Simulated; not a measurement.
# Simulated STM of Ir(100)-p(2x2)-S, hollow site, part 2 of 2

Aim: Tersoff-Hamann images and vacuum spectra of Ir(100)-p(2x2)-S, hollow site.

Plane-wave DFT, PBEsol, built-in PAW (the session's first sound run).

So far. Step 2 (Relaxation): The work function of the upper face is 5.30 eV. Step 3 (Band densities for the images): Over the biases and setpoints the corrugation runs from 0.40 to 1.3 Å.

## Step 4: A changed input

A run with a changed input: it repeats the earlier run that gave the images with kpoints.mp_grid.grid from [12, 12, 1] to [3, 3, 1]; its output block differs too.

File input.yaml:

```yaml
crystal:
  lattice:
    - [5.4305800795, 0.0, 0.0]
    - [0.0, 5.4305800795, 0.0]
    - [0.0, 0.0, 24.3747024494]
  atoms:
    - { symbol: Ir, position: [0.25, 0.25, 0.3487222056] }
    - { symbol: Ir, position: [0.25, 0.75, 0.3487222056] }
    - { symbol: Ir, position: [0.75, 0.25, 0.3487222056] }
    - { symbol: Ir, position: [0.75, 0.75, 0.3487222056] }
    - { symbol: Ir, position: [0.0, 0.0, 0.427492398] }
    - { symbol: Ir, position: [0.0, 0.5, 0.427492398] }
    - { symbol: Ir, position: [0.5, 0.0, 0.427492398] }
    - { symbol: Ir, position: [0.5, 0.5, 0.427492398] }
    - { symbol: Ir, position: [0.25, 0.25, 0.5047737742] }
    - { symbol: Ir, position: [0.25, 0.75, 0.5060806866] }
    - { symbol: Ir, position: [0.75, 0.25, 0.5060806866] }
    - { symbol: Ir, position: [0.75, 0.75, 0.5063565929] }
    - { symbol: Ir, position: [-0.0012335631, -0.0012335631, 0.5826211049] }
    - { symbol: Ir, position: [-0.0012335631, 0.5012335631, 0.5826211049] }
    - { symbol: Ir, position: [0.5012335631, -0.0012335631, 0.5826211049] }
    - { symbol: Ir, position: [0.5012335631, 0.5012335631, 0.5826211049] }
    - { symbol: S, position: [0.25, 0.25, 0.6393889471] }
kpoints:
  mp_grid: { grid: [3, 3, 1] }
hamiltonian:
  xc: pbesol
scf:
  occupations: { method: fermi_dirac, width: 0.05 }
  convergence: { dr2_threshold: 1.0e-09 }
  n_extra_bands: 33
efield:
  axis: 3
  dipole_correction: true
  ramp_position: 0.97
  ramp_width: 0.06
output:
  band_densities: [{ e_range: [-0.5, 0] }, { e_range: [0, 0.5] }]
  write_potential: true
  write_density: true
  volumetric_format: npy
```

Command:

```bash
$ dft run input.yaml --threads 4 --pin off --max-ram 6144MiB --backend cpu --events-out ev --progress --plain --runs-dir out
```

Run time: 22 s. Hardware: 4 threads of Arm Neoverse V1, shared host; peak memory 1.8 GiB; 87 s of CPU time.

```
                                    quantity  this run  earlier run  difference
              work function, upper face (eV)     5.315        5.302       0.013
              work function, lower face (eV)     5.682        5.657       0.025
               dipole along the normal (e·Å)   0.05989      0.05790      0.0020
              decay constant at -0.5 V (Å⁻¹)     1.389        1.359       0.031
corrugation at -0.5 V, setpoint from 3 Å (Å)     1.066       0.8851        0.18
              decay constant at +0.5 V (Å⁻¹)     1.439        1.352       0.087
corrugation at +0.5 V, setpoint from 3 Å (Å)     1.097       0.9592        0.14
```

What moves beyond 0.01 in its unit (for the dipole 0.5 % and 5e-5 e·Å, for corrugations under 0.1 Å a tenth of their size): corrugation at -0.5 V, setpoint from 3 Å (+0.18 Å), corrugation at +0.5 V, setpoint from 3 Å (+0.137 Å), decay constant at +0.5 V (+0.0869 Å⁻¹), dipole along the normal (+0.00199 e·Å) and decay constant at -0.5 V (+0.0306 Å⁻¹), among others.

The change shows in the results, which are not taken further.

## Step 5: Varying the input

An input spoilt on purpose, to show how the run answers: it repeats the earlier run that gave the images with kpoints.mp_grid.grid from [12, 12, 1] to [1, 1, 1], and scf.max_iter set to 100; its output block differs too.

input.yaml, as its differences from that of step 4:

```diff
@@ -24,3 +24,3 @@
 kpoints:
-  mp_grid: { grid: [3, 3, 1] }
+  mp_grid: { grid: [1, 1, 1] }
 hamiltonian:
@@ -31,2 +31,3 @@
   n_extra_bands: 33
+  max_iter: 100
 efield:
```

The job ended after 6.1 s (4 threads; peak memory 0.73 GiB).

```
                                    quantity  this run  earlier run  difference
              work function, upper face (eV)     5.581        5.302        0.28
              work function, lower face (eV)     5.606        5.657      -0.051
               dipole along the normal (e·Å)  0.004120      0.05790      -0.054
              decay constant at -0.5 V (Å⁻¹)     1.517        1.359        0.16
corrugation at -0.5 V, setpoint from 3 Å (Å)     1.451       0.8851        0.57
              decay constant at +0.5 V (Å⁻¹)     1.184        1.352       -0.17
corrugation at +0.5 V, setpoint from 3 Å (Å)    0.7562       0.9592       -0.20
```

What moves beyond 0.01 in its unit (for the dipole 0.5 % and 5e-5 e·Å, for corrugations under 0.1 Å a tenth of their size): dipole along the normal (-0.0538 e·Å), corrugation at -0.5 V, setpoint from 3 Å (+0.566 Å), work function, upper face (+0.279 eV), corrugation at +0.5 V, setpoint from 3 Å (-0.203 Å) and decay constant at +0.5 V (-0.169 Å⁻¹), among others.

The fault (one k-point for a small cell) shows in the results, which are not taken further.

## Step 6: What came out

| Property | Result |
| --- | --- |
| work function | 5.30 eV |
| filled states, sample bias -0.1 V, setpoint the mean density at 3 Å | corrugation 0.90 Å, highest over S |
| filled states, sample bias -0.1 V, setpoint the mean density at 5 Å | corrugation 0.62 Å, highest over S |
| filled states, sample bias -0.5 V, setpoint the mean density at 3 Å | corrugation 0.89 Å, highest over S |
| filled states, sample bias -0.5 V, setpoint the mean density at 5 Å | corrugation 0.54 Å, highest over S |
| filled states, sample bias -1 V, setpoint the mean density at 3 Å | corrugation 0.91 Å, highest over S |
| filled states, sample bias -1 V, setpoint the mean density at 5 Å | corrugation 0.53 Å, highest over S |
| empty states, sample bias +0.1 V, setpoint the mean density at 3 Å | corrugation 1.3 Å, highest over S |
| empty states, sample bias +0.1 V, setpoint the mean density at 5 Å | corrugation 0.74 Å, highest over S |
| empty states, sample bias +0.5 V, setpoint the mean density at 3 Å | corrugation 0.96 Å, highest over S |
| empty states, sample bias +0.5 V, setpoint the mean density at 5 Å | corrugation 0.48 Å, highest over S |
| empty states, sample bias +1 V, setpoint the mean density at 3 Å | corrugation 0.87 Å, highest over S |
| empty states, sample bias +1 V, setpoint the mean density at 5 Å | corrugation 0.40 Å, highest over S |

In words: The bright spots lie over S in the filled states and over S in the empty states, with corrugations from 0.40 to 1.3 Å. Between 3 and 5 Å the density falls as exp(−2κz) with κ from 1.29 to 1.40 Å⁻¹, so the current drops by a factor of 13 to 17 per ångström. Windows of 0.1 eV or less hold few states of the mesh, so their images are sensitive to sampling. The Tersoff-Hamann model takes an s-wave tip and leaves out forces between tip and sample. The in-plane cell was held at the value typed in, not relaxed. Spin-orbit coupling is left out, which matters for the bands of elements this heavy.

[Logs are printed without paths, hosts, clocks, repeated set-up lines and the standing remarks that a program may print on its own settings, such as how far it seeks lower states.]

[Hosts, paths, dates, database ids (printed as entryN), source tags and the programs' standing remarks are cut or masked in the printed files.]
